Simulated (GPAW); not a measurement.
Records of electronic-structure calculations. Some values are withheld and marked by numbers in brackets.

```
! title: Screening of a field by a 9-layer slab of Pt(110)
! method: GPAW, PAW setups; slab in vacuum (and 2 further levels or steps)
! program: GPAW 26.7.0
! settings of one run: mode pw, cutoff 400 eV, PBE, k mesh (8, 11), fermi-dirac smearing, smearing width 0.1 eV, nbands 160, dipole on, probe 5.8 Å
! cost: 10 runs, 3 h in all on 1 thread of AMD EPYC 9R45, shared host (the runs of this entry)
! notes: The in-plane lattice was kept as typed, which isn’t the functional’s own and leaves some strain; spin-orbit coupling and temperature are left out.
! work function, both faces: 5.30 eV
! dipole along the normal: 5.0e-4 e Å, near the numerical noise
! induced dipole per field: [1]
! out-of-plane polarisability per area, α/(ε0 A): 14.1 Å
CELL_PARAMETERS angstrom
3.92000 0.00000 0.00000
0.00000 2.77186 0.00000
0.00000 0.00000 27.08743
ATOMIC_POSITIONS crystal
Pt 0.00000 0.00000 0.29534
Pt 0.50000 0.50000 0.34650
Pt 0.00000 0.00000 0.39767
Pt 0.50000 0.50000 0.44884
Pt 0.00000 0.00000 0.50218
Pt 0.50000 0.50000 0.55456
Pt 0.00000 0.00000 0.60670
Pt 0.50000 0.50000 0.66264
Pt 0.00000 0.00000 0.70844
```

Fill in the bracketed values.

[1] induced dipole per field (Pt(110)): 0.845 e Å per V/Å. The field induces 0.845 e Å per V/Å, a polarisable thickness α/(ε0 A) of 14.1 Å beside 11.2 Å between the outermost nuclei. A perfect conductor would give the distance between its two image planes; a dielectric of thickness t gives t(1 - 1/ε).

[Logs are printed without paths, hosts, clocks, repeated set-up lines and the standing remarks that a program may print on its own settings, such as how far it seeks lower states.]

[Hosts, paths, dates, database ids (printed as entryN), source tags and the programs' standing remarks are cut or masked in the printed files.]
